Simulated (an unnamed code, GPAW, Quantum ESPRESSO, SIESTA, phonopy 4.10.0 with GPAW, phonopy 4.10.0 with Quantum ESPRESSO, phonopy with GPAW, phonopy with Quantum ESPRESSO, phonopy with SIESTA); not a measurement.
# CrO2 (P-6m2): frozen phonons in the unit cell

Aim: the zone-centre modes of CrO2 (P-6m2) from the forces on displaced atoms, in more than one program.

Calculated with Quantum ESPRESSO 7.5; DFT LDA, scalar-relativistic, plane waves, PseudoDojo norm-conserving pseudopotentials (first level).

This is a report of a sequence of runs, with most program output left out.

## (1) The structure

The cell holds 3 atoms: 1 Cr and 2 O. Its edges and angles: a = 2.720 Å, b = 2.720 Å, c = 20.000 Å, α = 90.0°, β = 90.0°, γ = 120.0°. Vacuum lies along c.

## (2) A first look

A cheap run with smearing and empty bands tells whether the crystal has a gap and keeps its moments, which sets the smearing width and the k meshes later on.

This step: DFT LDA, scalar-relativistic, plane waves, PAW; PAW set soft_1 (unnamed code).

Contents of input.yaml:

```yaml
crystal:
  lattice:
    - [2.72, 0.0, 0.0]
    - [-1.36, 2.35559, 0.0]
    - [0.0, 0.0, 20.0]
  atoms:
    - { symbol: Cr, position: [0.333333, 0.666667, 0.5], spin: 2.0 }
    - { symbol: O, position: [0.666667, 0.333333, 0.56125] }
    - { symbol: O, position: [0.666667, 0.333333, 0.43875] }
kpoints:
  mp_grid: { grid: [9, 9, 1] }
hamiltonian:
  xc: lda
  pseudopotentials: { kind: paw, paw: { folder: soft_1 }, xc_functional: pbe }
scf:
  occupations: { method: gaussian, width: 0.1 }
output:
  forces: true
  stress: true
  eigenvalues: true
  populations: true
magnetization:
  spin_polarized: true
```

On the command line:

```console
> dft run input.yaml --threads 2 --pin off --max-ram 5120MiB --backend cpu --events-out ev --progress --plain --runs-dir out
```

Wall time 5.5 s (2 threads of Arm Neoverse V2, shared host); peak memory 0.35 GiB; 9.7 s of CPU time.

Worked out from the results:

```yaml
gap_on_the_k_mesh: 0.4753 eV
gap_by_spin: 0.4753, 0.4753 eV
area_per_atom: 2.136 Å²
```

A gap of 0.48 eV opens on this mesh, so the crystal is taken as an insulator.

## (3) The level's own cell, Quantum ESPRESSO LDA

A level has its own equilibrium cell, which is sought here; levels that aren't relaxed below take the first one's cell. Plane waves with PseudoDojo NC potentials: the basis doesn't move with the atoms and converges with the cutoff.

This step: DFT LDA, scalar-relativistic, plane waves, PseudoDojo norm-conserving pseudopotentials (Quantum ESPRESSO 7.5).

Contents of relax.py:

```python
import os
import numpy as np
from ase.io import read, write
from ase.calculators.espresso import Espresso, EspressoProfile
from ase.constraints import FixSymmetry
from ase.optimize import BFGS
from ase.filters import FrechetCellFilter

def calculator(label):
    return Espresso(profile=EspressoProfile(command='mpirun -n 2 pw.x -nk 2', pseudo_dir=os.path.abspath('pseudo')), directory=label,
                    pseudopotentials={'Cr': 'Cr.upf', 'O': 'O.upf'}, kpts=(12, 12, 1),
                    input_data=dict(ecutwfc=98.0, ecutrho=392.0, occupations='smearing', smearing='gaussian', degauss=0.002, conv_thr=1e-10,
                                    mixing_beta=0.7, electron_maxstep=200, tprnfor=True, tstress=True))

atoms = read('POSCAR')
atoms.set_constraint(FixSymmetry(atoms, symprec=1e-3))
atoms.calc = calculator('relax')
opt = BFGS(FrechetCellFilter(atoms, mask=[1, 1, 0, 0, 0, 1]), trajectory='relax.traj')
if not opt.run(fmax=0.002, steps=80):
    raise RuntimeError('relaxation not converged')
print('cell', atoms.cell.cellpar().round(4), 'volume per atom', round(atoms.get_volume() / len(atoms), 4))
```

Contents of POSCAR:

```
Cr O 
 1.0000000000000000
     2.7200000000000002    0.0000000000000000    0.0000000000000000
    -1.3600000000000001    2.3555899999999999    0.0000000000000000
     0.0000000000000000    0.0000000000000000   20.0000000000000000
 Cr  O  
   1   2
Direct
  0.3333330000000000  0.6666670000000000  0.5000000000000000
  0.6666670000000000  0.3333330000000000  0.5612500000000001
  0.6666670000000000  0.3333330000000000  0.4387500000000000
```

On the command line:

```console
> python relax.py
```

Step by step:

| step | energy less that of the first step (eV) | largest force (eV/Å) | volume (Å³) |
| --- | --- | --- | --- |
| 1 | 0.0000 | 3.1218 | 128.14 |
| 2 | -0.3829 | 1.9592 | 125.20 |
| 3 | -0.6574 | 1.7172 | 117.48 |
| 4 | -0.7138 | 0.4141 | 118.48 |
| 5 | -0.7356 | 0.1976 | 117.38 |
| 6 | -0.7608 | 0.0393 | 114.10 |
| 7 | -0.7609 | 0.0058 | 114.08 |
| 8 | -0.7609 | 0.0000 | 114.07 |

| cell as run | before | after | change |
| --- | --- | --- | --- |
| a (Å) | 2.720 | 2.566 | -5.7 % |
| b (Å) | 2.720 | 2.566 | -5.7 % |

The atoms that moved most (Å, along periodic axes as changes of fractional coordinates times the final cell, across vacuum about the mean position):

| atom | dx | dy | dz | length |
| --- | --- | --- | --- | --- |
| O2 | 0.000 | 0.000 | -0.086 | 0.086 |
| O3 | 0.000 | 0.000 | 0.086 | 0.086 |

The relaxed structure:

```xyz
3
Lattice="2.5663 0.0000 0.0000 -1.2832 2.2225 0.0000 0.0000 0.0000 20.0000" Properties=species:S:1:pos:R:3
Cr    0.0000    1.4817   10.0000
O     1.2832    0.7408   11.1387
O     1.2832    0.7408    8.8613
```

Worked out from the results:

| Item | Value |
| --- | --- |
| area per atom | 1.901 Å² |

The cutoff is raised for this step, since the stress converges more slowly than the forces and a low one would shrink the cell.

## (4) Displaced cells, Quantum ESPRESSO LDA (own cell)

At the zone centre all cells move alike, so single atoms of the unit cell are moved, by 0.02 Å along the few directions that symmetry leaves unlike. In this tall cell the chosen directions point almost along c, so the in-plane shifts are only some thousandths of an Å and the in-plane and shear modes carry more noise.

Contents of forces.py:

```python
import os
import numpy as np
from ase.io import read, write
from ase.calculators.espresso import Espresso, EspressoProfile
from glob import glob

def calculator(label):
    return Espresso(profile=EspressoProfile(command='mpirun -n 2 pw.x -nk 2', pseudo_dir=os.path.abspath('pseudo')), directory=label,
                    pseudopotentials={'Cr': 'Cr.upf', 'O': 'O.upf'}, kpts=(12, 12, 1),
                    input_data=dict(ecutwfc=86.0, ecutrho=344.0, occupations='smearing', smearing='gaussian', degauss=0.002, conv_thr=1e-10,
                                    mixing_beta=0.7, electron_maxstep=200, tprnfor=True, tstress=False))

forces = []
for name in sorted(glob('POSCAR-*')):
    atoms = read(name, format='vasp')
    atoms.calc = calculator(name.replace('POSCAR', 'disp'))
    forces.append(atoms.get_forces())
    print(name, 'energy', round(atoms.get_potential_energy(), 6), 'eV  largest force', round(float(abs(forces[-1]).max()), 5), 'eV/A', flush=True)
np.save('forces.npy', np.array(forces))
```

Contents of POSCAR:

```
Cr O 
 1.0000000000000000
     2.5663188144282163    0.0000000000000000    0.0000000000000000
    -1.2831594072141081    2.2224972875047979    0.0000000000000000
     0.0000000000000000    0.0000000000000000   20.0000000000000000
 Cr  O  
   1   2
Direct
  0.3333333333333334  0.6666666666666667  0.5000000000000000
  0.6666666666666666  0.3333333333333334  0.5569347000000001
  0.6666666666666666  0.3333333333333334  0.4430653000000000
```

Contents of displace.py:

```python
import phonopy
from phonopy.interface.calculator import read_crystal_structure, write_supercells_with_displacements

cell, info = read_crystal_structure('POSCAR', interface_mode='vasp')
ph = phonopy.Phonopy(cell, supercell_matrix=[1, 1, 1], primitive_matrix='P')
ph.generate_displacements(distance=0.02)
write_supercells_with_displacements('vasp', ph.supercell, ph.supercells_with_displacements)
ph.save('phonopy_disp.yaml')
print(len(ph.supercells_with_displacements), 'displaced supercells of', len(ph.supercell), 'atoms')
```

On the command line:

```console
> python displace.py
> python forces.py
```

The largest force components lie between 0.59 and 1.0 eV/Å.

## (5) Force constants by phonopy, Quantum ESPRESSO LDA (own cell)

Forces over shifts give the constants, symmetry fills in the rest, and the drift of the forces is removed so that the acoustic modes vanish at Γ.

Contents of phonons.py:

```python
import numpy as np
import phonopy

ph = phonopy.load('phonopy_disp.yaml', produce_fc=False, is_nac=False)
f = np.load('forces.npy')
ph.forces = f - f.mean(axis=1, keepdims=True)
ph.produce_force_constants()
ph.symmetrize_force_constants()
ph.run_qpoints([[0, 0, 0]])
print('THz', np.round(ph.qpoints.frequencies[0], 3))
ph.set_irreps([0, 0, 0], degeneracy_tolerance=0.05)
ph.show_irreps()
```

On the command line:

```console
> python phonons.py
```

Numbers from this step:

```
highest optical zone-centre mode (no LO-TO term) : 832.2 cm⁻¹
lowest optical zone-centre mode                  : 496.0 cm⁻¹
```

No LO-TO term; unit eigenvectors of the mass-weighted matrix. Modes at Γ, with each element's share of the kinetic energy:

| mode | frequency (cm⁻¹) | Cr % | O % |
| --- | --- | --- | --- |
| 1 | 0.0 | 62 | 38 |
| 2 | 0.0 | 62 | 38 |
| 3 | 0.0 | 62 | 38 |
| 4 | 496.0 | 0 | 100 |
| 5 | 496.0 | 0 | 100 |
| 6 | 635.7 | 38 | 62 |
| 7 | 635.7 | 38 | 62 |
| 8 | 778.2 | 0 | 100 |
| 9 | 832.2 | 38 | 62 |

Displacements in mode 4 (496.0 cm⁻¹), the largest set to 1:
```
Cr1  0.00  0.00  0.00
O2   1.00  0.08  0.00
O3  -1.00 -0.08  0.00
```

Displacements in mode 9 (832.2 cm⁻¹), the largest set to 1:
```
Cr1  0.00  0.00  0.62
O2   0.00  0.00 -1.00
O3   0.00  0.00 -1.00
```

The lowest optical mode at Γ lies at 496 cm⁻¹.

## (6) The level's own cell, GPAW LDA

A level has its own equilibrium cell, which is sought here; levels that aren't relaxed below take the first one's cell. Plane waves don't move with the atoms and converge with the cutoff; the PAW setups add fixed atomic parts.

This step: DFT LDA, scalar-relativistic, plane waves, GPAW PAW setups (GPAW 26.7.0).

Contents of relax.py:

```python
import os
import numpy as np
from ase.io import read, write
from gpaw import GPAW, PW, FermiDirac
from ase.constraints import FixSymmetry
from ase.optimize import BFGS
from ase.filters import FrechetCellFilter

def calculator(label):
    return GPAW(mode=PW(850), xc='LDA', kpts={'size': (15, 15, 1), 'gamma': True}, occupations=FermiDirac(0.01),
                convergence={'forces': 1e-4, 'density': 1e-7}, maxiter=200, txt=label + '.txt')

atoms = read('POSCAR')
atoms.set_constraint(FixSymmetry(atoms, symprec=1e-3))
atoms.calc = calculator('relax')
opt = BFGS(FrechetCellFilter(atoms, mask=[1, 1, 0, 0, 0, 1]), trajectory='relax.traj')
if not opt.run(fmax=0.002, steps=80):
    raise RuntimeError('relaxation not converged')
print('cell', atoms.cell.cellpar().round(4), 'volume per atom', round(atoms.get_volume() / len(atoms), 4))
```

POSCAR is that of step 4.

On the command line:

```console
> mpirun -n 2 gpaw python relax.py
```

Relaxation path:

| step | energy less that of the first step (eV) | largest force (eV/Å) | volume (Å³) |
| --- | --- | --- | --- |
| 1 | 0.0000 | 0.4294 | 114.07 |
| 2 | -0.0050 | 0.1782 | 114.32 |
| 3 | -0.0064 | 0.0174 | 114.59 |
| 4 | -0.0065 | 0.0232 | 114.65 |
| 5 | -0.0066 | 0.0126 | 114.85 |
| 6 | -0.0066 | 0.0029 | 114.87 |
| 7 | -0.0066 | 0.0001 | 114.86 |

| cell as run | before | after | change |
| --- | --- | --- | --- |
| a (Å) | 2.566 | 2.575 | +0.3 % |
| b (Å) | 2.566 | 2.575 | +0.3 % |

The relaxed structure:

```cif
data_structure
_symmetry_space_group_name_H-M 'P 1'
_symmetry_Int_Tables_number 1
_cell_length_a 2.5752
_cell_length_b 2.5752
_cell_length_c 20.0000
_cell_angle_alpha 90.000
_cell_angle_beta 90.000
_cell_angle_gamma 120.000
_cell_volume 114.86
loop_
_atom_site_label
_atom_site_type_symbol
_atom_site_fract_x
_atom_site_fract_y
_atom_site_fract_z
_atom_site_occupancy
Cr1 Cr 0.33333 0.66667 0.50000 1
O2 O 0.66667 0.33333 0.55741 1
O3 O 0.66667 0.33333 0.44259 1
```

Numbers from this step:

```yaml
area_per_atom: 1.914 Å²
```

The cutoff is raised for this step, since the stress converges more slowly than the forces and a low one would shrink the cell.

## (7) Displaced cells, GPAW LDA (own cell)

In this tall cell the chosen directions point almost along c, so the in-plane shifts are only some thousandths of an Å and the in-plane and shear modes carry more noise.

Contents of forces.py:

```python
import os
import numpy as np
from ase.io import read, write
from gpaw import GPAW, PW, FermiDirac
from glob import glob
from ase.parallel import parprint, world

def calculator(label):
    return GPAW(mode=PW(650), xc='LDA', kpts={'size': (15, 15, 1), 'gamma': True}, occupations=FermiDirac(0.01),
                convergence={'forces': 1e-4, 'density': 1e-7}, maxiter=200, txt=label + '.txt')

forces = []
for name in sorted(glob('POSCAR-*')):
    atoms = read(name, format='vasp')
    atoms.calc = calculator(name.replace('POSCAR', 'disp'))
    forces.append(atoms.get_forces())
    parprint(name, 'energy', round(atoms.get_potential_energy(), 6), 'eV  largest force', round(float(abs(forces[-1]).max()), 5), 'eV/A', flush=True)
if world.rank == 0:
    np.save('forces.npy', np.array(forces))
```

Contents of POSCAR:

```
Cr O 
 1.0000000000000000
     2.5752107579111385    0.0000000000000000    0.0000000000000000
    -1.2876053789555690    2.2301979364500237    0.0000000000000000
     0.0000000000000000    0.0000000000000000   20.0000000000000000
 Cr  O  
   1   2
Direct
  0.3333333333333333  0.6666666666666666  0.5000000000000000
  0.6666666666666666  0.3333333333333333  0.5574148000000000
  0.6666666666666666  0.3333333333333333  0.4425852000000000
```

displace.py is that of step 4.

On the command line:

```console
> python displace.py
> mpirun -n 2 gpaw python forces.py
```

Numbers from this step:

```
net force left over, by displaced cell : 1.00e-4, 0.00622, 0.00573 eV/Å
```

The largest force components lie between 0.58 and 1.0 eV/Å. The forces are taken at 650 eV, well under the cutoff of the relaxation, so they carry a larger basis error.

## (8) From forces to phonons, GPAW LDA (own cell)

phonons.py is that of step 5.

On the command line:

```console
> python phonons.py
```

Worked out from the results:

| Item | Value |
| --- | --- |
| highest optical zone-centre mode (no LO-TO term) | 836.9 cm⁻¹ |
| lowest optical zone-centre mode | 499.3 cm⁻¹ |

No LO-TO term; unit eigenvectors of the mass-weighted matrix. The modes at Γ (shares of kinetic energy by element, %):

| mode | frequency (cm⁻¹) | Cr % | O % |
| --- | --- | --- | --- |
| 1 | 0.0 | 62 | 38 |
| 2 | 0.0 | 62 | 38 |
| 3 | 0.0 | 62 | 38 |
| 4 | 499.3 | 0 | 100 |
| 5 | 499.3 | 0 | 100 |
| 6 | 644.0 | 38 | 62 |
| 7 | 644.0 | 38 | 62 |
| 8 | 779.9 | 0 | 100 |
| 9 | 836.9 | 38 | 62 |

The highest optical mode goes from 832 cm⁻¹ in the first level to 837 cm⁻¹, in a cell 0.7 % larger.

## (9) Side by side: Quantum ESPRESSO LDA PseudoDojo 86 (own cell) and GPAW LDA 650 (own cell)

Modes are matched by rank at each shared wavevector, so modes of unlike symmetry can be paired where their order differs.

Worked out from the results:

- root-mean-square difference: 5.56 cm⁻¹
- largest difference: 8.31 cm⁻¹

Mode numbers are those of the first run; the acoustic modes at Γ are left out. Frequencies side by side, by row:

| q (reciprocal lattice) | mode | Quantum ESPRESSO LDA PseudoDojo 86 (own cell) (cm⁻¹) | GPAW LDA 650 (own cell) (cm⁻¹) |
| --- | --- | --- | --- |
| 0 0 0 | 4 | 496 | 499.3 |
| 0 0 0 | 5 | 496 | 499.3 |
| 0 0 0 | 6 | 635.7 | 644 |
| 0 0 0 | 7 | 635.7 | 644 |
| 0 0 0 | 8 | 778.2 | 779.9 |
| 0 0 0 | 9 | 832.2 | 836.9 |

The largest difference on the solved modes is 8.3 cm⁻¹, 1.00 % of the first level's highest frequency, between 636 and 644 cm⁻¹ as paired by rank.

## (10) Relaxing the cell, SIESTA LDA DZP

A level has its own equilibrium cell, which is sought here; levels that aren't relaxed below take the first one's cell. Strictly confined atomic orbitals (DZP) keep the basis small; forces then carry an error of the basis and a ripple from the real-space grid.

This step: DFT LDA, numerical atomic orbitals (DZP), PseudoDojo norm-conserving pseudopotentials converted to PSML (SIESTA 5.4.2).

Contents of relax.py:

```python
import os
import numpy as np
from ase.io import read, write
from ase.units import Rydberg
from ase.calculators.siesta import Siesta
from ase.calculators.siesta.parameters import Species
from ase.constraints import FixSymmetry
from ase.optimize import BFGS
from ase.filters import FrechetCellFilter

def calculator(label):
    return Siesta(label='siesta', directory=label, command='mpirun -n 2 siesta < PREFIX.fdf > PREFIX.out', xc='PW92', basis_set='DZP',
                  energy_shift=0.005 * Rydberg, mesh_cutoff=800 * Rydberg, spin='non-polarized', pseudo_path=os.path.abspath('pseudo'), symlink_pseudos=True,
                  species=[Species(symbol=e, basis_set='DZP', pseudopotential=e + '.psml') for e in ['Cr', 'O']],
                  fdf_arguments={'kgrid.MonkhorstPack': ['15 0 0 0.0', '0 15 0 0.0', '0 0 1 0.0'], 'SCF.DM.Tolerance': 1e-6, 'MaxSCFIterations': 200, 'SCF.MustConverge': True,
                                 'ElectronicTemperature': '0.01 eV', 'SCF.Mixer.Weight': 0.2, 'SCF.Mixer.History': 8, 'Diag.ParallelOverK': True,
                                 'Grid.CellSampling': ['0.5 0.5 0.0', '0.5 0.0 0.5', '0.0 0.5 0.5']})

atoms = read('POSCAR')
atoms.set_constraint(FixSymmetry(atoms, symprec=1e-3))
atoms.calc = calculator('relax')
opt = BFGS(FrechetCellFilter(atoms, mask=[1, 1, 0, 0, 0, 1]), trajectory='relax.traj')
if not opt.run(fmax=0.002, steps=80):
    raise RuntimeError('relaxation not converged')
print('cell', atoms.cell.cellpar().round(4), 'volume per atom', round(atoms.get_volume() / len(atoms), 4))
```

Contents of POSCAR:

```
Cr O 
 1.0000000000000000
     2.5663188144282163    0.0000000000000000    0.0000000000000000
    -1.2831594072141081    2.2224972875047979    0.0000000000000000
     0.0000000000000000    0.0000000000000000   20.0000000000000000
 Cr  O  
   1   2
Direct
  0.3333333333333334  0.6666666666666667  0.5000000000000000
  0.6666666666666666  0.3333333333333334  0.5569347000000001
  0.6666666666666666  0.3333333333333334  0.4430653000000000
```

On the command line:

```console
> python relax.py
```

Step by step:

| step | energy less that of the first step (eV) | largest force (eV/Å) | volume (Å³) |
| --- | --- | --- | --- |
| 1 | 0.0000 | 0.4357 | 114.07 |
| 2 | -0.0040 | 0.2035 | 114.11 |
| 3 | -0.0052 | 0.0081 | 114.07 |
| 4 | -0.0053 | 0.0036 | 114.01 |
| 5 | -0.0054 | 0.0106 | 113.80 |
| 6 | -0.0054 | 0.0028 | 113.78 |
| 7 | -0.0054 | 0.0010 | 113.78 |

| cell as run | before | after | change |
| --- | --- | --- | --- |
| a (Å) | 2.566 | 2.563 | -0.1 % |
| b (Å) | 2.566 | 2.563 | -0.1 % |

The atoms that moved most (Å, along periodic axes as changes of fractional coordinates times the final cell, across vacuum about the mean position):

| atom | dx | dy | dz | length |
| --- | --- | --- | --- | --- |
| O2 | 0.000 | 0.000 | 0.013 | 0.013 |
| O3 | 0.000 | 0.000 | -0.013 | 0.013 |

Final coordinates:

```cif
data_structure
_symmetry_space_group_name_H-M 'P 1'
_symmetry_Int_Tables_number 1
_cell_length_a 2.5631
_cell_length_b 2.5631
_cell_length_c 20.0000
_cell_angle_alpha 90.000
_cell_angle_beta 90.000
_cell_angle_gamma 120.000
_cell_volume 113.78
loop_
_atom_site_label
_atom_site_type_symbol
_atom_site_fract_x
_atom_site_fract_y
_atom_site_fract_z
_atom_site_occupancy
Cr1 Cr 0.33333 0.66667 0.50000 1
O2 O 0.66667 0.33333 0.55757 1
O3 O 0.66667 0.33333 0.44243 1
```

Worked out from the results:

```yaml
area_per_atom: 1.896 Å²
```

The free energy falls by 1.8 meV an atom, and the optimiser's largest gradient, the cell's included, ends at 1.3e-4 eV/Å.

(Continued in part 2 of 2.)

[Host names and launcher messages were left out of these logs when they were recorded.]

[Logs are printed without paths, hosts, clocks, repeated set-up lines and the standing remarks that a program may print on its own settings, such as how far it seeks lower states.]

[Hosts, paths, dates, database ids (printed as entryN), source tags and the programs' standing remarks are cut or masked in the printed files.]
